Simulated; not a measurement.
**Relaxing random alloy of the monolayer 2H MoS2-MoSe2 line, x = 0.62 (75 atoms)**

Wanted: the relaxed structure of random alloy of the monolayer 2H MoS2-MoSe2 line, x = 0.62 (75 atoms) and its electronic structure.

Method: Kohn-Sham DFT, PBE, PAW (set soft_2, large core), plane waves.

### Step 1. The structure

The cell holds 75 atoms: 25 Mo, 19 S and 31 Se. Its edges and angles: a = 16.337 Å, b = 16.337 Å, c = 18.500 Å, α = 90.0°, β = 90.0°, γ = 120.0°. It derives from MoS2 (monolayer 2H MoS2-MoSe2) and MoSe2, repeated 5×5×1. Monolayer 2H MoS2-MoSe2: 75 atoms, 31 of 50 S sites given to Se at random, cell and internal coordinates interpolated linearly between the end members (Vegard's rule); not relaxed, displaced by a Gaussian of 0.02 Å. Lattice constants are starting values near those of PBE. Vacuum lies along c.

Before any run, some limits are plain. The host structure and its lattice constant were typed by rule, without a check against the phase diagram. Only the Γ point is sampled in the main run, in a cell whose shortest periodic width is 14 Å.

### Step 2. Single point at the start

The forces at the start show how far the geometry lies from a minimum of this functional.

Input file input.yaml:

```yaml
crystal:
  lattice:
    - [16.3375, 0.0, 0.0]
    - [-8.16875, 14.14869, 0.0]
    - [0.0, 0.0, 18.5]
  atoms:
    - { symbol: Mo, position: [0.00156, 0.99914, 0.49943] }
    - { symbol: S, position: [0.13263, 0.06789, 0.58565] }
    - { symbol: S, position: [0.13493, 0.06559, 0.4122] }
    - { symbol: Mo, position: [0.00073, 0.20207, 0.49777] }
    - { symbol: Se, position: [0.13267, 0.26612, 0.58937] }
    - { symbol: S, position: [0.13187, 0.26642, 0.41091] }
    - { symbol: Mo, position: [0.00046, 0.40082, 0.49881] }
    - { symbol: Se, position: [0.13537, 0.46794, 0.58869] }
    - { symbol: S, position: [0.13395, 0.4657, 0.41173] }
    - { symbol: Mo, position: [0.99867, 0.59962, 0.50057] }
    - { symbol: Se, position: [0.13221, 0.66611, 0.5874] }
    - { symbol: Se, position: [0.13182, 0.66572, 0.41184] }
    - { symbol: Mo, position: [0.9988, 0.80033, 0.50179] }
    - { symbol: Se, position: [0.13411, 0.8664, 0.58718] }
    - { symbol: Se, position: [0.13361, 0.86906, 0.41191] }
    - { symbol: Mo, position: [0.19936, 0.00027, 0.50227] }
    - { symbol: S, position: [0.33392, 0.06754, 0.58847] }
    - { symbol: Se, position: [0.33209, 0.06505, 0.41148] }
    - { symbol: Mo, position: [0.20016, 0.20083, 0.50091] }
    - { symbol: Se, position: [0.33468, 0.26707, 0.5891] }
    - { symbol: Se, position: [0.3333, 0.26844, 0.41241] }
    - { symbol: Mo, position: [0.19998, 0.40069, 0.49992] }
    - { symbol: S, position: [0.33579, 0.46882, 0.5905] }
    - { symbol: Se, position: [0.3306, 0.46463, 0.41131] }
    - { symbol: Mo, position: [0.20082, 0.60124, 0.50034] }
    - { symbol: S, position: [0.33064, 0.66623, 0.58904] }
    - { symbol: S, position: [0.33415, 0.66774, 0.41162] }
    - { symbol: Mo, position: [0.19989, 0.80026, 0.50044] }
    - { symbol: Se, position: [0.33366, 0.86683, 0.58742] }
    - { symbol: Se, position: [0.33388, 0.86684, 0.41308] }
    - { symbol: Mo, position: [0.4016, 0.00026, 0.49959] }
    - { symbol: Se, position: [0.53285, 0.06727, 0.58823] }
    - { symbol: Se, position: [0.53294, 0.06673, 0.41119] }
    - { symbol: Mo, position: [0.40054, 0.19937, 0.50132] }
    - { symbol: Se, position: [0.53425, 0.26751, 0.58696] }
    - { symbol: Se, position: [0.53406, 0.26771, 0.41083] }
    - { symbol: Mo, position: [0.3997, 0.40005, 0.49852] }
    - { symbol: S, position: [0.53432, 0.46786, 0.58721] }
    - { symbol: S, position: [0.53283, 0.46481, 0.41182] }
    - { symbol: Mo, position: [0.39881, 0.60159, 0.50044] }
    - { symbol: Se, position: [0.53276, 0.66557, 0.58952] }
    - { symbol: S, position: [0.53443, 0.66404, 0.41319] }
    - { symbol: Mo, position: [0.40223, 0.80048, 0.4987] }
    - { symbol: S, position: [0.53426, 0.86641, 0.58749] }
    - { symbol: S, position: [0.53222, 0.86744, 0.41272] }
    - { symbol: Mo, position: [0.5996, 0.00074, 0.49876] }
    - { symbol: Se, position: [0.73435, 0.06673, 0.58794] }
    - { symbol: Se, position: [0.73382, 0.06789, 0.41267] }
    - { symbol: Mo, position: [0.60075, 0.20019, 0.50008] }
    - { symbol: S, position: [0.73425, 0.267, 0.58888] }
    - { symbol: Se, position: [0.73123, 0.26322, 0.41298] }
    - { symbol: Mo, position: [0.60299, 0.40062, 0.49989] }
    - { symbol: S, position: [0.73308, 0.4665, 0.58816] }
    - { symbol: Se, position: [0.73159, 0.46594, 0.41078] }
    - { symbol: Mo, position: [0.60009, 0.59958, 0.50054] }
    - { symbol: Se, position: [0.73382, 0.66806, 0.58837] }
    - { symbol: Se, position: [0.73467, 0.66399, 0.41116] }
    - { symbol: Mo, position: [0.60289, 0.80357, 0.49973] }
    - { symbol: Se, position: [0.73323, 0.86635, 0.58958] }
    - { symbol: Se, position: [0.73346, 0.86763, 0.41151] }
    - { symbol: Mo, position: [0.79866, 0.00044, 0.50054] }
    - { symbol: S, position: [0.93484, 0.06651, 0.58747] }
    - { symbol: S, position: [0.93419, 0.06701, 0.41216] }
    - { symbol: Mo, position: [0.80073, 0.20164, 0.5004] }
    - { symbol: S, position: [0.93645, 0.26824, 0.58885] }
    - { symbol: Se, position: [0.93177, 0.26752, 0.41231] }
    - { symbol: Mo, position: [0.80173, 0.40148, 0.49957] }
    - { symbol: Se, position: [0.93394, 0.46587, 0.59026] }
    - { symbol: Se, position: [0.93046, 0.46418, 0.41007] }
    - { symbol: Mo, position: [0.79812, 0.59842, 0.50211] }
    - { symbol: S, position: [0.93198, 0.66477, 0.58935] }
    - { symbol: Se, position: [0.93174, 0.66492, 0.4128] }
    - { symbol: Mo, position: [0.80046, 0.79939, 0.50152] }
    - { symbol: Se, position: [0.93463, 0.86895, 0.58869] }
    - { symbol: Se, position: [0.93532, 0.86682, 0.41054] }
kpoints:
  mp_grid: { grid: [1, 1, 1] }
hamiltonian:
  xc: pbe
  pseudopotentials: { kind: paw, core: large }
scf:
  occupations: { method: fermi_dirac, width: 0.025 }
output:
  forces: true
```

Started as:

```console
$ dft run input.yaml --threads 6 --pin off --max-ram 102400MiB --backend cuda --events-out ev --progress --plain --runs-dir out
```

Numbers of over 12 decimals in the logs are rounded to 6 here.

The program printed:

```text
Engine: dft, x86_64-unknown-linux-gnu
Pseudopotentials: kind: paw
Pseudopotential: Mo, paw, valence charge 14, recommended cutoff 420 eV (normal), Mo.paw
Pseudopotential: S, paw, valence charge 6, recommended cutoff 420 eV (normal), S.paw
Pseudopotential: Se, paw, valence charge 6, recommended cutoff 420 eV (normal), Se.paw#standard-large-core
[... 5 lines on functional and potentials left out ...]
device memory: the entry about to start is reckoned to put 7.1 GiB on a device that reports 67.2 GiB free
GPU FFT provider: cuFFT
GPU libraries: cuBLAS 13.8.2, cuFFT 12.4.0, cuSOLVER 12.3.4
Crystal: 75 atoms, lattice volume = 4276.353 Å³
Basis set: ecut = 420 eV, 83725 PW (Γ), exchange–correlation on 240×240×250 points (8 copies of the dense FFT grid, shifted against one another)
Bands: 400, of which v1, the nominal top of the filled ones, is band 325 counted from 1 (324 counted from 0)
Symmetry: 1 space group operations
Space group: P1 (ITA 1), of the structure as read, at distance tolerance 1.6e-4 Å
k-points: 1
[... 7 lines on functional and potentials left out ...]
Initial density: superposition of atomic densities (neutral atoms: chi_scale 0, normalization atom)
Initial wavefunctions: pseudopotential atomic-orbital guess
GPU buffer pool allocated for 1800000 grid points (all kernels)
GPU transforms: local potential and band sums: pruned to the plane-wave sphere, on 120×120×125
Functional: x = pbe(κ = 0.804, μ = 0.219515), c = pbe(β = 0.066725)
SCF iter   1: F=—  HF=-221048.842993 eV  |F-HF|=—  |Δ(HF+E_count)|=         —  Δρ=4.57e-2  dr2=1.38e2  ethr=3.10e-3  ⟨swp⟩=8.0  Hψ=1999  notcnv=0  defer=4
preconditioner: auto → Resta (q_TF=auto, 1.993 Å⁻¹)  ε∞=3.2  [insulator: Δε(μ)=1.822 eV  Ē_g=8.123 eV  σ=0.025 eV  W_gap=1.00  n_scr=562 (ndim 8)  ℏωp=12.0 eV  f_vac=0.613  D(μ)=0.00/eV (n_scr^D=0)  ε∞_Penn≈3.2  vacuum switching on, ρ_ref=4.8e-3 e/Å³]
SCF iter   2: F=—  HF=-221034.171348 eV  |F-HF|=—  |Δ(HF+E_count)|=    1.47e1  Δρ=3.00e-2  dr2=1.27e2  ethr=3.10e-3  ⟨swp⟩=4.0  Hψ=868  notcnv=0  defer=66
SCF iter   3: F=—  HF=-221020.048722 eV  |F-HF|=—  |Δ(HF+E_count)|=    1.41e1  Δρ=1.27e-2  dr2=7.61e0  ethr=3.10e-3  ⟨swp⟩=4.0  Hψ=725  notcnv=0  defer=35
automatic band count: iteration 3 solves 377 bands in place of 400: the levels show a gap, and the empty bands left out lie too high to hold charge; the band table lists the bands solved (type scf.n_extra_bands for more)
SCF iter   4: F=—  HF=-221019.642387 eV  |F-HF|=—  |Δ(HF+E_count)|=   4.06e-1  Δρ=9.76e-3  dr2=1.54e1  ethr=1.17e-3  ⟨swp⟩=5.0  Hψ=1234  notcnv=0  defer=41
SCF iter   5: F=—  HF=-221018.403370 eV  |F-HF|=—  |Δ(HF+E_count)|=    1.24e0  Δρ=2.92e-3  dr2=5.15e-1  ethr=1.17e-3  ⟨swp⟩=5.0  Hψ=998  notcnv=0  defer=28
SCF iter   6: F=—  HF=-221018.366372 eV  |F-HF|=—  |Δ(HF+E_count)|=   3.70e-2  Δρ=1.90e-3  dr2=4.38e-1  ethr=7.92e-5  ⟨swp⟩=5.0  Hψ=802  notcnv=0  defer=28
SCF iter   7: F=—  HF=-221018.337365 eV  |F-HF|=—  |Δ(HF+E_count)|=   2.90e-2  Δρ=1.09e-3  dr2=1.18e-1  ethr=6.74e-5  ⟨swp⟩=4.0  Hψ=492  notcnv=0  defer=28
SCF iter   8: F=—  HF=-221018.327003 eV  |F-HF|=—  |Δ(HF+E_count)|=   1.04e-2  Δρ=2.54e-4  dr2=5.89e-3  ethr=1.81e-5  ⟨swp⟩=2.0  Hψ=541  notcnv=0  defer=28
SCF iter   9: F=—  HF=-221018.326080 eV  |F-HF|=—  |Δ(HF+E_count)|=   9.23e-4  Δρ=2.71e-4  dr2=7.61e-3  ethr=9.07e-7  ⟨swp⟩=3.0  Hψ=651  notcnv=0  defer=28
SCF iter  10: F=—  HF=-221018.326355 eV  |F-HF|=—  |Δ(HF+E_count)|=   2.75e-4  Δρ=1.57e-4  dr2=2.91e-3  ethr=9.07e-7  ⟨swp⟩=2.0  Hψ=518  notcnv=0  defer=28
SCF iter  11: F=—  HF=-221018.326594 eV  |F-HF|=—  |Δ(HF+E_count)|=   2.39e-4  Δρ=5.12e-5  dr2=2.12e-4  ethr=4.48e-7  ⟨swp⟩=2.0  Hψ=485  notcnv=0  defer=28
SCF iter  12: F=—  HF=-221018.325427 eV  |F-HF|=—  |Δ(HF+E_count)|=   1.17e-3  Δρ=1.87e-5  dr2=3.18e-5  ethr=3.26e-8  ⟨swp⟩=3.0  Hψ=658  notcnv=0  defer=28
SCF iter  13: F=—  HF=-221018.322496 eV  |F-HF|=—  |Δ(HF+E_count)|=   2.93e-3  Δρ=1.12e-5  dr2=7.45e-6  ethr=4.89e-9  ⟨swp⟩=2.0  Hψ=474  notcnv=0  defer=28
SCF iter  14: F=—  HF=-221018.322497 eV  |F-HF|=—  |Δ(HF+E_count)|=   1.08e-6  Δρ=8.67e-6  dr2=7.44e-6  ethr=1.15e-9  ⟨swp⟩=2.0  Hψ=524  notcnv=0  defer=28
SCF iter  15: F=—  HF=-221018.322497 eV  |F-HF|=—  |Δ(HF+E_count)|=   2.74e-9  Δρ=4.56e-6  dr2=1.65e-6  ethr=1.14e-9  ⟨swp⟩=2.0  Hψ=492  notcnv=0  defer=28
SCF iter  16: F=—  HF=-221018.322497 eV  |F-HF|=—  |Δ(HF+E_count)|=   5.10e-8  Δρ=3.19e-6  dr2=1.04e-6  ethr=2.53e-10  ⟨swp⟩=3.0  Hψ=681  notcnv=0  defer=28
SCF iter  17: F=-221018.322497 eV  HF=-221018.322497 eV  |F-HF|=1.29e-8  |Δ(HF+E_count)|=   3.77e-8  Δρ=1.57e-6  dr2=9.83e-8  ethr=1.54e-11  ⟨swp⟩=4.0  Hψ=1457  notcnv=0
SCF 1 converged in 17 iterations: F = -221018.322497 eV  dr2 = 9.83e-8
  greatest PAW one-centre occupation: 0.998 electrons in one spin orbital (limit 2), on the Mo atom at site 27 (counted from 0), in its partial waves of l = 0
SCF converged after 17 iterations
Free energy (F): -221018.322497 eV
Harris-Foulkes:  -221018.322497 eV  (|F-HF|=1.29e-8)
Internal energy: -221018.322497 eV  (E = F + TS)
E sigma→0 (E₀):  -221018.322497 eV
Fermi energy:    0.559861 eV
--- Per-component energies (eV) ---
  E_band       = -10644.445364
  E_kinetic    = 16183.748461
  E_local      = -335974.643126  (includes V_loc(G=0)·N_el)
  E_nonlocal   = 5774.326566
  E_hartree    = 158626.106128
  E_xc         = -12340.109774
  E_vxc        = -9924.096064  (∫ρ·V_xc dr)
  E_paw        = -159777.772533  (= ΣΔE_a)
  E_vpaw       = -3955.917639  (= ΣTr[D̂ρ^β])
  E_aug_tail   = 0.001253  (compensation charges beyond the density's cutoff)
  E_ewald      = 106490.020527
  E_smearing   = -0.000000  (= −TS)
  E_closure    = 0.000000  (closes the sum)
  Σ components = -221018.322497   (vs F -221018.322497, Δ=0.00e0)
--- Forces (eV/Å), atoms counted from 1 ---
  atom   1  Mo    -0.51563853     1.79881618    -0.25739364
  atom   2  S      0.13361801    -0.06458785    -0.63002741
  atom   3  S     -0.19536113     0.20002410     1.35814842
  atom   4  Mo     0.27798648    -1.11652786     0.85613035
  atom   5  Se    -0.12648584     0.18394110     0.41390641
  atom   6  S      0.16758030     0.10833304     1.43047717
  atom   7  Mo     0.66972129    -0.20862908     0.70049617
  atom   8  Se    -0.21301837    -0.06028894     0.60748698
  atom   9  S     -0.14439557     0.25911171     1.29803533
  atom  10  Mo    -0.44656549    -0.21065210     0.51994265
  atom  11  Se     0.08862175     0.05884049     1.19836366
  atom  12  Se     0.09243235     0.04765565    -0.81976800
  atom  13  Mo     0.41880370    -0.99626471    -0.03460999
  atom  14  Se    -0.22203332     0.04099730     1.60381245
[...]
atom  74  Se    -0.03688815    -0.08062605     1.16605270
  atom  75  Se    -0.29388004    -0.07043115    -0.51469504
  max |Σ_I F_I| component: 5.18e-6 eV/Å
```

The job ended after 3.9 s (1 × NVIDIA H100 80GB HBM3 with 6 threads of AMD EPYC 7R13 (Zen 3), shared host; peak memory 1.8 GiB).

That memory is the host's; the program planned up to 7.1 GiB on the GPU.

The program notes that potentials were chosen by core size.

Numbers from this run:

```
free energy            : -221018.3225 eV
free energy per atom   : -2946.9110 eV/atom
SCF cycles             : 17
r.m.s. force component : 0.7337 eV/Å
longest force          : 2.187 eV/Å
Fermi energy           : 0.5599 eV
```

The r.m.s. force component of 0.73 eV/Å sets the starting point.

Length of the force by element:

| element | coordination | atoms | mean length of the force (eV/Å) | spread | least | most |
| --- | --- | --- | --- | --- | --- | --- |
| Mo | all | 25 | 1.39 | 0.565 | 0.192 | 2.19 |
| S | all | 19 | 1.33 | 0.254 | 0.647 | 1.90 |
| Se | all | 31 | 0.932 | 0.318 | 0.346 | 1.62 |

### Step 3. Relaxation

With the cell held, the atoms are moved downhill towards a nearby minimum.

input.yaml, as its differences from that of step 2:

```diff
@@ -16 +16,4 @@
   forces: true
+relax:
+  f_tol: 0.04
+  max_steps: 150
```

The program printed:

```text
[...]
GPU FFT provider: cuFFT
GPU libraries: cuBLAS 13.8.2, cuFFT 12.4.0, cuSOLVER 12.3.4
Crystal: 75 atoms, lattice volume = 4276.353 Å³
Basis set: ecut = 420 eV, 83725 PW (Γ), exchange–correlation on 240×240×250 points (8 copies of the dense FFT grid, shifted against one another)
Bands: 400, of which v1, the nominal top of the filled ones, is band 325 counted from 1 (324 counted from 0)
Symmetry: 1 space group operations
[...]
k-points: 1
[...]
GPU buffer pool allocated for 1800000 grid points (all kernels)
[...]
SCF iter   1: F=—  HF=-221048.842997 eV  |F-HF|=—  |Δ(HF+E_count)|=         —  Δρ=4.57e-2  dr2=1.38e2  ethr=3.10e-3  ⟨swp⟩=8.0  Hψ=1999  notcnv=0  defer=4
[...]
SCF iter  12: F=-221018.322475 eV  HF=-221018.322497 eV  |F-HF|=2.19e-5  |Δ(HF+E_count)|=   1.02e-5  Δρ=1.98e-5  dr2=3.49e-5  ethr=6.15e-9  ⟨swp⟩=3.0  Hψ=1596  notcnv=0
SCF 1 converged in 12 iterations: F = -221018.322475 eV  dr2 = 3.49e-5
[...]
relax step   1: F+E_penalty+E_count = -221018.32247496 eV  Δ(F+E_penalty+E_count) = +0.000e0 eV  max|allowed force component| = 2.084e0 eV/Å  Δτ_max = 0.0000 Å  (12 SCF iters, dr2 threshold 4.00e-5 eV, accepted)
[...]
relax step   2: F+E_penalty+E_count = -221021.02575816 eV  Δ(F+E_penalty+E_count) = -2.703e0 eV  max|allowed force component| = 8.321e-1 eV/Å  Δτ_max = 0.1964 Å  (9 SCF iters, dr2 threshold 1.00e-4 eV, accepted)
[...]
relax step   3: F+E_penalty+E_count = -221021.38602102 eV  Δ(F+E_penalty+E_count) = -3.603e-1 eV  max|allowed force component| = 4.058e-2 eV/Å  Δτ_max = 0.1029 Å  (8 SCF iters, dr2 threshold 4.33e-5 eV, accepted)
[...]
relax step   4: F+E_penalty+E_count = -221021.38603960 eV  Δ(F+E_penalty+E_count) = -1.858e-5 eV  max|allowed force component| = 4.037e-2 eV/Å  Δτ_max = 0.0000 Å  (7 SCF iters, accepted)
[...]
relax step   5: F+E_penalty+E_count = -221021.38711454 eV  Δ(F+E_penalty+E_count) = -1.075e-3 eV  max|allowed force component| = 3.028e-3 eV/Å  Δτ_max = 0.0044 Å  (9 SCF iters, accepted)
SCF converged after 9 iterations
Free energy (F): -221021.387115 eV
[...]
Internal energy: -221021.387115 eV  (E = F + TS)
E sigma→0 (E₀):  -221021.387115 eV
Fermi energy:    0.600707 eV
[...]
--- Forces (eV/Å), atoms counted from 1 ---
  atom   1  Mo     0.00057670    -0.00013968     0.00006644
  atom   2  S      0.00032113    -0.00114729    -0.00064550
  atom   3  S     -0.00054063    -0.00012699     0.00028397
  atom   4  Mo    -0.00034544    -0.00065538    -0.00091347
  atom   5  Se     0.00116570    -0.00010700     0.00105363
  atom   6  S      0.00106012    -0.00026319    -0.00169330
  atom   7  Mo    -0.00020663    -0.00089126     0.00038003
  atom   8  Se    -0.00060185     0.00133700    -0.00018879
  atom   9  S     -0.00034824     0.00106103    -0.00034326
  atom  10  Mo    -0.00030371    -0.00087074     0.00130128
  atom  11  Se    -0.00117443    -0.00012394    -0.00023764
  atom  12  Se     0.00151547    -0.00009681     0.00003172
  atom  13  Mo    -0.00093591     0.00089090     0.00041771
  atom  14  Se    -0.00001377    -0.00061391    -0.00044380
[...]
atom  74  Se     0.00058776    -0.00053920     0.00015249
  atom  75  Se    -0.00002547    -0.00008649    -0.00071920
  max |Σ_I F_I| component: 1.81e-6 eV/Å
--- Relaxed structure (5 steps of the walk, 5 accepted, 0 SCFs on fresh bases) ---
  F+E_penalty+E_count = -221021.38711454 eV   max|allowed force component| = 3.028e-3 eV/Å
  atoms:
    - { symbol: Mo, position: [0.00207051, 1.003861, 0.501738] }
    - { symbol: S, position: [0.133825, 0.067175, 0.584953] }
    - { symbol: S, position: [0.132488, 0.068697, 0.417676] }
    - { symbol: Mo, position: [-0.000118863, 0.198992, 0.501779] }
[...]
- { symbol: Se, position: [0.933759, 0.869508, 0.410375] }
```

Wall time 11 s (1 × NVIDIA H100 80GB HBM3 with 6 threads); peak memory 1.8 GiB; 18 s of CPU time.

That memory is the host's; the program planned up to 7.1 GiB on the GPU.

Relaxation path:

| step | energy less that of the first step (eV) | largest force component (eV/Å) |
| --- | --- | --- |
| 1 | 0.0000 | 2.0836 |
| 2 | -2.7033 | 0.8321 |
| 3 | -3.0635 | 0.0406 |
| 4 | -3.0636 | 0.0404 |
| 5 | -3.0646 | 0.0030 |

The atoms that moved most (Å):

| atom | dx | dy | dz | length |
| --- | --- | --- | --- | --- |
| S6 | 0.019 | 0.004 | 0.179 | 0.181 |
| S50 | -0.006 | 0.013 | -0.174 | 0.174 |
| S9 | 0.023 | 0.016 | 0.162 | 0.164 |
| S42 | -0.067 | 0.037 | 0.142 | 0.162 |
| S71 | -0.002 | 0.011 | -0.161 | 0.161 |
| S53 | 0.005 | -0.005 | -0.159 | 0.160 |
| Se51 | 0.021 | 0.042 | -0.152 | 0.159 |
| S65 | -0.050 | -0.029 | -0.128 | 0.141 |

The relaxation changed the energy by -40.9 meV/atom, and atoms moved by 0.091 Å r.m.s., 0.18 Å at most.

### Step 4. Distances and neighbours after relaxation

Bonds before and after, by the cutoffs listed below:

| pair | bonds before | bonds after | mean before (Å) | mean after (Å) | spread before (Å) | spread after (Å) |
| --- | --- | --- | --- | --- | --- | --- |
| Se-Mo | 93 | 93 | 2.497 | 2.542 | 0.025 | 0.004 |
| Mo-S | 57 | 57 | 2.493 | 2.413 | 0.027 | 0.004 |

Normalised to the volume that the atoms fill. Pair distribution functions g(r), in bins of 0.2 Å:

| r (Å) | total | Se-Se | Se-Mo | Se-S | Mo-Mo | Mo-S | S-S |
| --- | --- | --- | --- | --- | --- | --- | --- |
| 2.40 | 1.75 | 0.00 | 0.00 | 0.00 | 0.00 | 10.35 | 0.00 |
| 2.60 | 2.63 | 0.00 | 9.55 | 0.00 | 0.00 | 0.00 | 0.00 |
| 2.80 | 0.00 | 0.00 | 0.00 | 0.00 | 0.00 | 0.00 | 0.00 |
| 3.00 | 0.10 | 0.00 | 0.00 | 0.00 | 0.00 | 0.00 | 1.49 |
| 3.20 | 3.36 | 3.65 | 0.00 | 6.65 | 9.09 | 0.00 | 5.05 |
| 3.40 | 0.78 | 2.75 | 0.00 | 0.23 | 2.35 | 0.00 | 0.00 |
| 3.60 | 0.00 | 0.00 | 0.00 | 0.00 | 0.00 | 0.00 | 0.00 |
| 3.80 | 0.00 | 0.00 | 0.00 | 0.00 | 0.00 | 0.00 | 0.00 |
| 4.00 | 0.68 | 0.00 | 0.59 | 0.00 | 0.00 | 3.05 | 0.00 |
| 4.20 | 0.93 | 0.00 | 2.98 | 0.00 | 0.00 | 0.63 | 0.00 |
| 4.40 | 0.18 | 0.00 | 0.00 | 0.00 | 0.00 | 0.00 | 2.83 |
| 4.60 | 0.77 | 0.78 | 0.00 | 3.04 | 0.00 | 0.00 | 0.00 |
| 4.80 | 0.32 | 1.90 | 0.00 | 0.00 | 0.00 | 0.00 | 0.00 |
| 5.00 | 0.00 | 0.00 | 0.00 | 0.00 | 0.00 | 0.00 | 0.00 |
| 5.20 | 1.73 | 0.00 | 3.51 | 0.00 | 0.00 | 4.49 | 0.00 |
| 5.40 | 0.24 | 0.00 | 0.88 | 0.00 | 0.00 | 0.00 | 0.00 |
| 5.60 | 1.11 | 1.56 | 0.00 | 1.70 | 3.31 | 0.00 | 1.85 |
| 5.80 | 0.16 | 0.35 | 0.00 | 0.18 | 0.49 | 0.00 | 0.09 |
| 6.00 | 0.00 | 0.00 | 0.00 | 0.00 | 0.00 | 0.00 | 0.00 |
| 6.20 | 0.00 | 0.00 | 0.00 | 0.00 | 0.00 | 0.00 | 0.00 |
| 6.40 | 0.36 | 0.18 | 0.00 | 0.76 | 0.55 | 0.00 | 1.70 |
| 6.60 | 1.23 | 2.62 | 0.00 | 2.15 | 2.31 | 0.00 | 1.12 |
| 6.80 | 0.02 | 0.00 | 0.00 | 0.00 | 0.00 | 0.09 | 0.00 |
| 7.00 | 1.09 | 0.00 | 2.47 | 0.00 | 0.00 | 2.42 | 0.00 |
| 7.20 | 0.26 | 0.00 | 0.01 | 0.95 | 0.00 | 0.00 | 0.98 |
| 7.40 | 0.25 | 1.05 | 0.00 | 0.32 | 0.00 | 0.00 | 0.00 |
| 7.60 | 0.14 | 0.00 | 0.16 | 0.00 | 0.00 | 0.58 | 0.00 |
| 7.80 | 0.31 | 0.00 | 0.86 | 0.00 | 0.00 | 0.45 | 0.00 |

Bonds by pair of elements; cutoffs follow the first minimum of g(r), held within bounds set by covalent radii, and pairs that aren't listed don't count as bonded:

| pair A-B | cutoff (Å) | bonds | mean length (Å) | spread (Å) | shortest (Å) | B about A | A about B |
| --- | --- | --- | --- | --- | --- | --- | --- |
| Se-Mo | 3.21 | 93 | 2.54 | 0.004 | 2.53 | 3 | 3.72 |
| Mo-S | 3.03 | 57 | 2.41 | 0.004 | 2.40 | 2.28 | 3 |

How many atoms have how many bonded neighbours:

| element | mean | 3 | 6 |
| --- | --- | --- | --- |
| Mo | 6 | 0 | 25 |
| S | 3 | 19 | 0 |
| Se | 3 | 31 | 0 |

Bond angles (no mean is given where the spread exceeds 20°):

| angle | count | mean (°) | spread (°) |
| --- | --- | --- | --- |
| S-Mo-Se | 177 | - | - |
| Se-Mo-Se | 144 | - | - |
| Mo-Se-Mo | 93 | 80.6 | 0.9 |
| Mo-S-Mo | 57 | 84.1 | 0.9 |
| S-Mo-S | 54 | - | - |

With the cutoffs above, all Mo atoms have 6, all S atoms have 3 and all Se atoms have 3 bonded neighbours.

(Continued in part 2 of 3.)

[Logs are printed without paths, hosts, clocks, repeated set-up lines and the standing remarks that a program may print on its own settings, such as how far it seeks lower states.]

[Hosts, paths, dates, database ids (printed as entryN), source tags and the programs' standing remarks are cut or masked in the printed files.]
